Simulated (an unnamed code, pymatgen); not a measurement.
## Indexing a powder pattern

Radiation: Mo Kα (mean) X-rays, λ = 0.71073 Å. One phase. It contains Ge and Cu.

Calculated pattern (pymatgen): kinematic powder X-ray diffraction, neutral independent atoms without anomalous dispersion, Lorentz-polarisation factor of an unpolarised beam without monochromator, isotropic B of 0.92 Å² (Ge) and 0.84 Å² (Cu). Listed are lines of intensity 2 or more between 1° and 60°.

| 2θ (°) | I |
| --- | --- |
| 18.418 | 100.0 |
| 21.118 | 33.0 |
| 21.654 | 15.3 |
| 30.040 | 9.9 |
| 30.428 | 18.8 |
| 35.467 | 20.5 |
| 36.134 | 9.5 |
| 37.335 | 8.2 |
| 43.000 | 2.1 |
| 47.146 | 2.7 |
| 47.677 | 5.1 |
| 48.380 | 2.4 |
| 48.640 | 2.3 |
| 49.416 | 2.1 |
| 53.586 | 2.7 |

**Task.** Index the lines, give the cell and say what the absences tell of the space group.

A cell with tetragonal axes accounts for every line: 1/d² = (h² + k²)/a² + l²/c². Least squares over the listed lines gives 1/a² = 0.132958 and 1/c² = 0.069852 Å⁻².

| 2θ (°) | 1/d² obs | hkl | 1/d² calc |
| --- | --- | --- | --- |
| 18.418 | 0.20281 | 101 | 0.20281 |
| 21.118 | 0.26591 | 110 | 0.26592 |
| 21.654 | 0.27941 | 002 | 0.27941 |
| 30.040 | 0.53183 | 200 | 0.53183 |
| 30.428 | 0.54533 | 112 | 0.54532 |
| 35.467 | 0.73465 | 211 | 0.73464 |
| 36.134 | 0.76161 | 103 | 0.76163 |
| 37.335 | 0.81125 | 202 | 0.81124 |
| 43.000 | 1.06366 | 220 | 1.06366 |
| 47.146 | 1.26646 | 301 | 1.26647 |
| 47.677 | 1.29347 | 213 | 1.29346 |
| 48.380 | 1.32959 | 310 | 1.32958 |
| 48.640 | 1.34305 | 222 | 1.34307 |
| 49.416 | 1.38354 | 114 | 1.38355 |
| 53.586 | 1.60901 | 312 | 1.60899 |

Cell: a = 2.7425 Å, c = 3.7836 Å; volume 28.5 Å³.

A caution: the listed lines alone also index on a primitive cell 2 times smaller. The lines that need the cell above are too weak to be listed or lie outside the range, so it follows only from the chemistry or from better data.

In the true cell: In the true structure no condition holds for general hkl: the lattice is primitive. The space group sets no further condition on zones or rows. Absences alone leave P4, P-4, P4/m, P422, P4mm, P-42m, P-4m2 and P4/mmm; intensities must choose among them. The listed lines don't settle it: they also obey conditions that the true group lacks (for one, hkl: h+k+l=2n), since the lines that break them are weak, overlapped or out of range. Groups such as I4, I-4, I4/m, I422, I4mm, I-4m2, I-42m and I4/mmm, each with conditions of its own, can't be excluded from this list.

The lines alone don't give the cell's content. In the model, 1 formula unit of CuGe fills the cell, 14.2 Å³ a site, density 7.95 g/cm³.

The pattern was computed from this structure, CuGe, P4/mmm (no. 123):

```
site  atom    x    y    z
  1d    Ge  1/2  1/2  1/2
  1a    Cu    0    0    0
```

A made-up structure: cell and coordinates come from a PBEsol relaxation of a made-up starting structure.

Run times and hardware (CuGe), all on 4 threads of Arm Neoverse V1, shared host:

| program | run | level | atoms | k-mesh | cutoff | wall time |
| --- | --- | --- | --- | --- | --- | --- |
| pymatgen | X-ray powder pattern | – | – | – | – | 1.4 s |
| unnamed code | cell relaxation | PBEsol, spin-polarised | 2 | 9×9×7 | 420 eV | 9.2 s |

[Logs are printed without paths, hosts, clocks, repeated set-up lines and the standing remarks that a program may print on its own settings, such as how far it seeks lower states.]

[A formula made up here can match a known compound.]
